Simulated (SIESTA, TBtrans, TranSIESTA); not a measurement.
# Green-function transport: 1 layer of Al in Au(111), on the host's in-plane sites, first of a series

Aim: the trend of the conductance over a series that starts from 1 layer of Al in Au(111), on the host's in-plane sites. The current runs along the third cell vector; the first and last atoms are layers of the leads.

Method: PBE, numerical atomic orbitals (DZP), PseudoDojo norm-conserving files converted to PSML; Green functions with half-infinite leads, in the first sound run; inputs show where later runs differ, in SIESTA 5.4.2, TranSIESTA 5.4.2 and TBtrans 5.4.2.

## (1) The structure

The cell holds 15 atoms: 14 Au and 1 Al. Cell: a = 2.949 Å, b = 2.949 Å, c = 35.895 Å, α = 90.0°, β = 90.0°, γ = 60.0°. Regions: left electrode layer, 3 atoms (3 Au); scattering region, 9 atoms (8 Au and 1 Al); right electrode layer, 3 atoms (3 Au). The structure's axis is c.

As a file:

```xyz
15
Lattice="2.9486 0.0000 0.0000 1.4743 2.5536 0.0000 0.0000 0.0000 35.8950" Properties=species:S:1:pos:R:3 pbc="T T T"
Au    0.0000    0.0000    1.2038
Au    1.4743    0.8512    3.6113
Au    2.9486    1.7024    6.0189
Au    0.0000    0.0000    8.4264
Au    1.4743    0.8512   10.8340
Au    2.9486    1.7024   13.2415
Al    0.0000    0.0000   15.5400
Au    1.4743    0.8512   17.8384
Au    2.9486    1.7024   20.2460
Au    0.0000    0.0000   22.6535
Au    1.4743    0.8512   25.0611
Au    2.9486    1.7024   27.4686
Au    0.0000    0.0000   29.8762
Au    1.4743    0.8512   32.2837
Au    2.9486    1.7024   34.6913
```

## (2) The electrode

The half-infinite leads enter through self-energies, which come from the Hamiltonian of one bulk principal layer. This run also gives the lead's Fermi level, to which the junction is matched.

Input file ELEC.fdf:

```
SystemLabel ELEC
NumberOfAtoms 3
NumberOfSpecies 2
%block ChemicalSpeciesLabel
  1 79 Au
  2 13 Al
%endblock ChemicalSpeciesLabel
LatticeConstant 1.0 Ang
%block LatticeVectors
  2.948635 0.000000 0.000000
  1.474318 2.553593 0.000000
  0.000000 0.000000 7.222652
%endblock LatticeVectors
AtomicCoordinatesFormat Ang
%block AtomicCoordinatesAndAtomicSpecies
  0.000000 0.000000 1.203775 1
  1.474318 0.851198 3.611326 1
  2.948635 1.702395 6.018877 1
%endblock AtomicCoordinatesAndAtomicSpecies
XC.Functional GGA
XC.Authors PBE
PAO.BasisSize DZP
PAO.EnergyShift 0.01 Ry
PAO.SplitNorm 0.15
Mesh.Cutoff 300 Ry
ElectronicTemperature 300 K
Spin non-polarized
MaxSCFIterations 200
SCF.MustConverge true
SCF.DM.Tolerance 0.0001
SCF.H.Tolerance 0.001 eV
SCF.Mixer.Method Pulay
SCF.Mixer.Weight 0.05
SCF.Mixer.History 10
WriteMullikenPop 1
%block kgrid.MonkhorstPack
  10 0 0 0.0
  0 10 0 0.0
  0 0 14 0.0
%endblock kgrid.MonkhorstPack
Diag.ParallelOverK true
TS.HS.Save true
TS.DE.Save true
```

Run with:

```console
$ OMP_NUM_THREADS=1 mpirun -n 4 siesta ELEC.fdf > s0.lead.out
```

What it wrote:

```text
[set-up: chosen lines alone; mixer, timer, moment and ruler lines and repeats of a warning are left out throughout]
                           *  WELCOME TO SIESTA  *
reinit: Reading from file ELEC.fdf
reinit: System Label: ELEC
Semicore shell(s) with  8 electrons included in the valence for Au
%block PAO.Basis                 # Define Basis set
# WARNING: This information might be incomplete!
Au                    5                    # Species label, number of l-shells
 n=5   0   1                         # n, l, Nzeta
   2.437
   1.000
 n=6   0   2                         # n, l, Nzeta
   6.130      4.444
   1.000      1.000
 n=5   1   1                         # n, l, Nzeta
   2.867
   1.000
 n=6   1   1                         # n, l, Nzeta
   6.130
   1.000
 n=5   2   2                         # n, l, Nzeta
   4.668      3.122
   1.000      1.000
Al                    2                    # Species label, number of l-shells
 n=3   0   2                         # n, l, Nzeta
   6.130      4.449
   1.000      1.000
 n=3   1   2 P   1                   # n, l, Nzeta, Polarization, NzetaPol
   7.969      5.883
   1.000      1.000
%endblock PAO.Basis
siesta: System type = bulk
initatomlists: Number of atoms, orbitals, and projectors:      3    57    75
redata: Spin configuration                          = none
redata: Mesh Cutoff                                 =   300.0000 Ry
redata: Max. number of SCF Iter                     =      200
Total number of electrons:    57.000000
siesta: k-grid: Number of k-points = 760
Attempting to read DM from file... Failed...
InitMesh: MESH = 30 x 30 x 80 = 72000
InitMesh: Mesh cutoff (required, used) =   300.000   339.069 Ry
[...]
iscf     Eharris(eV)        E_KS(eV)     FreeEng(eV)     dDmax    Ef(eV) dHmax(eV)
   scf:    1   -12069.544115   -12084.332703   -12084.337711  1.795386  0.643170 12.004225
   scf:    2   -12088.711014   -12086.561812   -12086.566583  0.102107  0.366677 10.622071
   scf:    3   -12097.850610   -12094.424525   -12094.426389  0.656159 -1.478472  0.139268
   scf:    4   -12094.395032   -12094.412785   -12094.414698  0.021450 -1.556364  0.293186
   scf:    5   -12094.431413   -12094.425797   -12094.427629  0.021847 -1.604208  0.020069
   scf:    6   -12094.425604   -12094.425710   -12094.427544  0.001255 -1.597349  0.022590
   scf:    7   -12094.425961   -12094.425860   -12094.427696  0.001782 -1.590698  0.007348
mix: Pulay -- inversion failed, > SVD [rank/size] 3 / 6
   scf:    8   -12094.425867   -12094.425864   -12094.427700  0.000396 -1.591829  0.000375
   scf:    9   -12094.425864   -12094.425864   -12094.427700  0.000023 -1.591833  0.000225
SCF Convergence by DM+H criterion
max |DM_out - DM_in|         :     0.0000228936
max |H_out - H_in|      (eV) :     0.0002246150
SCF cycle converged after 9 iterations
[...]
siesta: E_KS(eV) =           -12094.4259
[...]
Max    0.007491    constrained
[...]
siesta: Final energy (eV):
siesta:  Band Struct. =   -1877.687338
siesta:       Kinetic =    3465.732818
siesta:       Hartree =    2219.929076
siesta:         Edftu =       0.000000
siesta:       Eso     =       0.000000
siesta:    Ext. field =       0.000000
siesta:         Exch. =   -2001.146018
siesta:         Corr. =    -123.742737
siesta:     Bulk bias =       0.000000
siesta:   Exch.-corr. =   -2124.888755
siesta:  Ion-electron =   -8258.581048
siesta:       Ion-ion =   -7396.617955
siesta:       Ekinion =       0.000000
siesta: D3 dispersion =       0.000000
siesta:         Total =  -12094.425864
siesta:         Fermi =      -1.591833
[...]
WARNING: BASIS_ENTHALPY and BASIS_HARRIS_ENTHALPY files are deprecated. They will be removed in future releases.
[...]
Mulliken Atomic Populations:
Atom #   charge [q] valence [e]  Species
     1    -0.000013   19.000013  Au
     2     0.000027   18.999973  Au
     3    -0.000013   19.000013  Au
--------------------
 Total    -0.000000
[...]
Job completed
Job completed
```

Elapsed: 7.8 s, on 4 MPI ranks of Arm Neoverse V1, shared host; peak memory 0.66 GiB.

Numbers from this step:

| Property | Result |
| --- | --- |
| free energy | -12094.4277 eV |
| Fermi energy | -1.592 eV |
| orbitals | 57 |
| largest coupling past the next principal layer | 0 eV |

SIESTA lists orbital radii in bohr. The longest on the lead's atoms, 6.13 bohr, is 3.24 Å, so two such orbitals overlap up to 6.49 Å; the nearest atoms of layers two apart are 9.78 Å apart. The projectors of the pseudopotentials let the Hamiltonian reach a little farther than the overlap.

A principal layer may touch only the next one. The stored Hamiltonian has no element past the next layer.

## (3) The junction at zero bias, 15 atoms, case layers 1

This step: PBE, numerical atomic orbitals (DZP), PseudoDojo norm-conserving files converted to PSML; open system by non-equilibrium Green functions (TranSIESTA 5.4.2).

The scattering region is made self-consistent with the leads attached; the density comes from a contour in the complex plane, and the charge is free to flow in or out.

Input file DEV.fdf:

```
SystemLabel DEV
NumberOfAtoms 15
NumberOfSpecies 2
%block ChemicalSpeciesLabel
  1 79 Au
  2 13 Al
%endblock ChemicalSpeciesLabel
LatticeConstant 1.0 Ang
%block LatticeVectors
  2.948635 0.000000 0.000000
  1.474318 2.553593 0.000000
  0.000000 0.000000 35.895039
%endblock LatticeVectors
AtomicCoordinatesFormat Ang
%block AtomicCoordinatesAndAtomicSpecies
  0.000000 0.000000 1.203775 1
  1.474318 0.851198 3.611326 1
  2.948635 1.702395 6.018877 1
  0.000000 0.000000 8.426427 1
  1.474318 0.851198 10.833978 1
  2.948635 1.702395 13.241528 1
  0.000000 0.000000 15.539969 2
  1.474318 0.851198 17.838410 1
  2.948635 1.702395 20.245960 1
  0.000000 0.000000 22.653511 1
  1.474318 0.851198 25.061062 1
  2.948635 1.702395 27.468612 1
  0.000000 0.000000 29.876163 1
  1.474318 0.851198 32.283713 1
  2.948635 1.702395 34.691264 1
%endblock AtomicCoordinatesAndAtomicSpecies
XC.Functional GGA
XC.Authors PBE
PAO.BasisSize DZP
PAO.EnergyShift 0.01 Ry
PAO.SplitNorm 0.15
Mesh.Cutoff 300 Ry
ElectronicTemperature 300 K
Spin non-polarized
MaxSCFIterations 200
SCF.MustConverge true
SCF.DM.Tolerance 0.002
SCF.H.Tolerance 0.03 eV
TS.SCF.DM.Tolerance 0.0001
TS.SCF.H.Tolerance 2.205e-04 Ry
SCF.Mixer.Method Pulay
SCF.Mixer.Weight 0.05
SCF.Mixer.History 10
WriteMullikenPop 1
%block kgrid.MonkhorstPack
  10 0 0 0.0
  0 10 0 0.0
  0 0 2 0.0
%endblock kgrid.MonkhorstPack
%block TS.Elecs
  Left
  Right
%endblock TS.Elecs
%block TS.Elec.Left
  HS ELEC.TSHS
  DM-init bulk
  chemical-potential Left
  semi-inf-direction -A3
  electrode-position 1
  bulk true
  Eta 0.0001 eV
  Out-of-core true
  tbt.Out-of-core false
%endblock TS.Elec.Left
%block TS.Elec.Right
  HS ELEC.TSHS
  DM-init bulk
  chemical-potential Right
  semi-inf-direction +A3
  electrode-position end -1
  bulk true
  Eta 0.0001 eV
  Out-of-core true
  tbt.Out-of-core false
%endblock TS.Elec.Right
%block TS.ChemPots
  Left
  Right
%endblock TS.ChemPots
%block TS.ChemPot.Left
  mu V/2
  contour.eq
    begin
      C-Left
      T-Left
    end
%endblock TS.ChemPot.Left
%block TS.Contour.C-Left
  part circle
  from -130.0 eV + V/2 to -10 kT + V/2
  points 40
  method g-legendre
%endblock TS.Contour.C-Left
%block TS.Contour.T-Left
  part tail
  from prev to inf
  points 10
  method g-fermi
%endblock TS.Contour.T-Left
%block TS.ChemPot.Right
  mu -V/2
  contour.eq
    begin
      C-Right
      T-Right
    end
%endblock TS.ChemPot.Right
%block TS.Contour.C-Right
  part circle
  from -130.0 eV - V/2 to -10 kT - V/2
  points 40
  method g-legendre
%endblock TS.Contour.C-Right
%block TS.Contour.T-Right
  part tail
  from prev to inf
  points 10
  method g-fermi
%endblock TS.Contour.T-Right
TS.Elecs.Neglect.Principal true
TS.Contours.Eq.Pole 2.5 eV
%block TS.Contours.nEq
  neq
%endblock TS.Contours.nEq
%block TS.Contour.nEq.neq
  part line
  from -|V|/2 - 5 kT to |V|/2 + 5 kT
  delta 0.02 eV
  method mid-rule
%endblock TS.Contour.nEq.neq
Diag.ParallelOverK true
SaveElectrostaticPotential true
DM.UseSaveDM true
SolutionMethod transiesta
TS.Voltage 0 eV
TS.SCF.dQ.Converge false
TS.Contours.nEq.Eta 0.005 eV
```

Run with:

```console
$ OMP_NUM_THREADS=1 mpirun -n 4 siesta DEV.fdf > s0.scf0.out
```

What it wrote:

```text
[set-up: chosen lines alone; mixer, timer, moment and ruler lines and repeats of a warning are left out throughout]
                           *  WELCOME TO SIESTA  *
reinit: Reading from file DEV.fdf
reinit: System Label: DEV
Semicore shell(s) with  8 electrons included in the valence for Au
# WARNING: This information might be incomplete!
siesta: System type = bulk
initatomlists: Number of atoms, orbitals, and projectors:     15   279   368
redata: Spin configuration                          = none
redata: Mesh Cutoff                                 =   300.0000 Ry
redata: Max. number of SCF Iter                     =      200
Total number of electrons:   269.000000
siesta: k-grid: Number of k-points = 116
Electrode: Left has very few k-points in the semi-infinite direction, at least 20 is recommended.
ts: Voltage                                         =    0.0000 Volts
ts: Electronic temperature                          =  300.000000 K
ts: Solution method                                 =    BTD
ts:           >> Electrodes <<
ts: >> Left
ts:   Semi-infinite direction for electrode         = negative wrt. E3
ts:   Chemical shift                                =    0.000000 eV
ts:   Electronic temperature                        =  300.000000 K
ts:   Bulk H, S in electrode region                 =    T
ts: >> Right
ts:   Semi-infinite direction for electrode         = positive wrt. E3
ts:   Chemical shift                                =    0.000000 eV
ts:   Electronic temperature                        =  300.000000 K
ts:   Bulk H, S in electrode region                 =    T
ts:            >> Residual contour <<
ts:    Number of poles                              =   16
ts:          >> Equilibrium contour <<
 Left principal cell is perfect!
 Right principal cell is perfect!
Attempting to read DM, EDM from TSDE file... Failed...
Attempting to read DM from file... Failed...
transiesta: Initialization run using siesta
InitMesh: MESH = 30 x 30 x 384 = 345600
InitMesh: Mesh cutoff (required, used) =   300.000   316.297 Ry
[...]
iscf     Eharris(eV)        E_KS(eV)     FreeEng(eV)     dDmax    Ef(eV) dHmax(eV)
   scf:    1   -56013.624422   -56335.584258   -56335.594542  1.751436  0.399973179.746534
   scf:    2   -41262.964079   -51772.597357   -51772.614538  5.386074  4.394247**********
   scf:    3   -57250.850118   -56419.541794   -56419.556566  5.389218  0.316065122.487346
   scf:    4   -56491.772949   -56467.514787   -56467.531032  0.221674  0.021583 50.641091
   scf:    5   -56483.032862   -56476.038782   -56476.057873  0.107994 -0.372212 56.016474
   scf:    6   -56508.906204   -56494.903090   -56494.916169  0.288846 -1.452627 39.244015
   scf:    7   -56507.810932   -56503.278482   -56503.290178  0.228353 -2.408291 14.056744
   scf:    8   -56503.772610   -56503.572136   -56503.584050  0.024787 -2.492274 11.314540
   scf:    9   -56501.647149   -56503.595451   -56503.608076  0.087258 -2.755218 11.654735
   scf:   10   -56504.248971   -56504.169012   -56504.182834  0.058574 -2.774466  3.860517
   scf:   11   -56500.817270   -56503.189304   -56503.201567  0.045676 -2.741508 16.998347
   scf:   12   -56504.171856   -56503.729077   -56503.742083  0.016078 -2.758468 12.147328
   scf:   13   -56503.064466   -56504.048597   -56504.061225  0.043827 -2.809346  7.382307
   scf:   14   -56504.298984   -56504.229017   -56504.242680  0.009885 -2.796452  1.682486
   scf:   15   -56504.225534   -56504.237556   -56504.251543  0.004498 -2.796584  0.868208
   scf:   16   -56504.230088   -56504.234425   -56504.248450  0.005797 -2.810946  1.412738
   scf:   17   -56504.179032   -56504.226389   -56504.239924  0.009106 -2.841594  2.081134
   scf:   18   -56504.243103   -56504.241444   -56504.255304  0.004138 -2.846485  0.093382
   scf:   19   -56504.241514   -56504.241545   -56504.255435  0.000858 -2.852736  0.144557
   scf:   20   -56504.241123   -56504.241423   -56504.255341  0.002024 -2.863430  0.245338
   scf:   21   -56504.240835   -56504.241161   -56504.255095  0.001509 -2.857539  0.387693
   scf:   22   -56504.239414   -56504.241242   -56504.255091  0.001617 -2.863429  0.393669
   scf:   23   -56504.239931   -56504.241372   -56504.255299  0.000803 -2.862192  0.311744
   scf:   24   -56504.241489   -56504.241693   -56504.255578  0.000794 -2.864798  0.097833
[... further lines left out ...]
ts-q:   154.600    56.579     0.424    56.579     0.423  0.265E-01
ts-scf:    4   -63833.950010   -63833.938541   -63833.938541  0.003757 -2.865626  2.195414
ts-q:   154.598    56.579     0.424    56.579     0.424  0.245E-01
ts-scf:    5   -63833.956757   -63833.948664   -63833.948664  0.001319 -2.865626  1.792926
ts-q:   154.591    56.579     0.424    56.579     0.424  0.178E-01
ts-scf:    6   -63833.923087   -63833.938412   -63833.938412  0.001159 -2.865626  1.290075
ts-q:   154.579    56.579     0.424    56.579     0.423  0.483E-02
ts-scf:    7   -63833.876060   -63833.915767   -63833.915767  0.002326 -2.865626  0.247201
ts-q:   154.575    56.579     0.423    56.579     0.423  0.101E-02
ts-scf:    8   -63833.882317   -63833.901352   -63833.901352  0.000494 -2.865626  0.020422
ts-q:   154.576    56.579     0.423    56.579     0.423  0.100E-02
ts-scf:    9   -63833.893011   -63833.897184   -63833.897184  0.000237 -2.865626  0.014462
ts-q:   154.577    56.579     0.423    56.579     0.423  0.247E-02
ts-scf:   10   -63833.901033   -63833.898336   -63833.898336  0.000511 -2.865626  0.131163
ts-q:   154.576    56.579     0.423    56.579     0.423  0.104E-02
ts-scf:   11   -63833.894683   -63833.897480   -63833.897480  0.000665 -2.865626  0.117256
ts-q:   154.574    56.579     0.423    56.579     0.423 -0.878E-03
ts-scf:   12   -63833.881570   -63833.890694   -63833.890694  0.000531 -2.865626  0.153482
ts-q:   154.575    56.579     0.423    56.579     0.423  0.439E-03
ts-scf:   13   -63833.898618   -63833.893899   -63833.893899  0.000198 -2.865626  0.062194
ts-q:   154.576    56.579     0.423    56.579     0.423  0.113E-02
ts-scf:   14   -63833.897614   -63833.895364   -63833.895364  0.000141 -2.865626  0.002119
ts-q:   154.576    56.579     0.423    56.579     0.423  0.115E-02
ts-scf:   15   -63833.895593   -63833.895469   -63833.895469  0.000017 -2.865626  0.000910
SCF Convergence by DM+H criterion
max |DM_out - DM_in|         :     0.0000169083
max |H_out - H_in|      (eV) :     0.0009098808
     Q(TS) - Q(dev)          :     0.0011488173
SCF cycle converged after 15 iterations
[...]
siesta: E_KS(eV) =           -56504.2667
[...]
Max    0.639542    constrained
[...]
Max    0.639542    constrained
[...]
transiesta: Charge distribution, target =    269.00000
Total charge                  [Q]  :    269.00115
Device                        [D]  :    154.57596
Left                          [E1] :    56.57919
Left                 / device [C1] :     0.42321
Right                         [E2] :    56.57919
Right                / device [C2] :     0.42279
Other                         [O]  :      0.42081
Excess charge                [dQ]  :  1.14882E-03
[...]
siesta: Final energy (eV):
siesta:  Band Struct. =   -9142.396919
siesta:       Kinetic =   16193.014611
siesta:       Hartree =   16896.188185
siesta:         Edftu =       0.000000
siesta:       Eso     =       0.000000
siesta:    Ext. field =       0.000000
siesta:         Exch. =   -9363.537199
siesta:         Corr. =    -581.813617
siesta:     Bulk bias =       0.000000
siesta:   Exch.-corr. =   -9945.350816
siesta:  Ion-electron =  -51983.326491
siesta:       Ion-ion =  -27664.792191
siesta:       Ekinion =       0.000000
siesta: D3 dispersion =       0.000000
siesta:         Total =  -56504.266701
ts:         E-dN  =       0.000000
ts:     Band Stru =   -5241.119742
ts:       Kinetic =    9267.985012
ts:      Ion-elec =  -52387.925659
ts:         Total =  -63833.895469
siesta:         Fermi =      -2.865626
siesta: Atomic forces (eV/Ang):
siesta:      1    0.000000    0.000000   -0.002115
siesta:      2   -0.000000   -0.000001    0.019802
siesta:      3    0.000001    0.000000    0.001321
siesta:      4   -0.000000    0.000000   -0.045216
siesta:      5   -0.000001   -0.000000   -0.116458
siesta:      6    0.000000    0.000001    0.638876
siesta:      7    0.000002   -0.000002    0.000118
siesta:      8   -0.000002   -0.000001   -0.639542
siesta:      9    0.000001    0.000001    0.119521
siesta:     10    0.000000    0.000000    0.044092
siesta:     11   -0.000001   -0.000001   -0.010308
siesta:     12    0.000001    0.000001    0.029076
siesta:     13    0.000000    0.000000   -0.020165
siesta:     14   -0.000001   -0.000001   -0.019584
siesta:     15    0.000001    0.000001    0.002118
siesta: ----------------------------------------
siesta:    Tot    0.000000   -0.000002    0.001533
[...]
WARNING: BASIS_ENTHALPY and BASIS_HARRIS_ENTHALPY files are deprecated. They will be removed in future releases.
[...]
Mulliken Atomic Populations:
Atom #   charge [q] valence [e]  Species
     1    -0.000013   19.000013  Au
     2     0.000008   18.999992  Au
     3    -0.001195   19.001195  Au
     4     0.001690   18.998310  Au
     5    -0.034233   19.034233  Au
     6     0.266456   18.733544  Au
     7    -0.466461    3.466461  Al
     8     0.266279   18.733721  Au
     9    -0.034002   19.034002  Au
    10     0.000640   18.999360  Au
    11     0.000209   18.999791  Au
    12     0.000461   18.999539  Au
    13    -0.000989   19.000989  Au
    14     0.000013   18.999987  Au
    15    -0.000013   19.000013  Au
--------------------
 Total    -0.001149
[...]
Job completed
Job completed
```

The job ended after 2.7 min (4 MPI ranks; peak memory 0.92 GiB).

This step gave:

* orbitals: 279
* excess charge of the open region: 0.00115 e

The open region is not held to a fixed charge; it ends 0.0011 electron over neutrality, which is small.

[end of part 1 of 4]

[Logs are printed without paths, hosts, clocks, repeated set-up lines and the standing remarks that a program may print on its own settings, such as how far it seeks lower states.]

[Hosts, paths, dates, database ids (printed as entryN), source tags and the programs' standing remarks are cut or masked in the printed files.]

[The hand estimate by Mott's formula is printed only where it lies within 25 % of the full integral.]
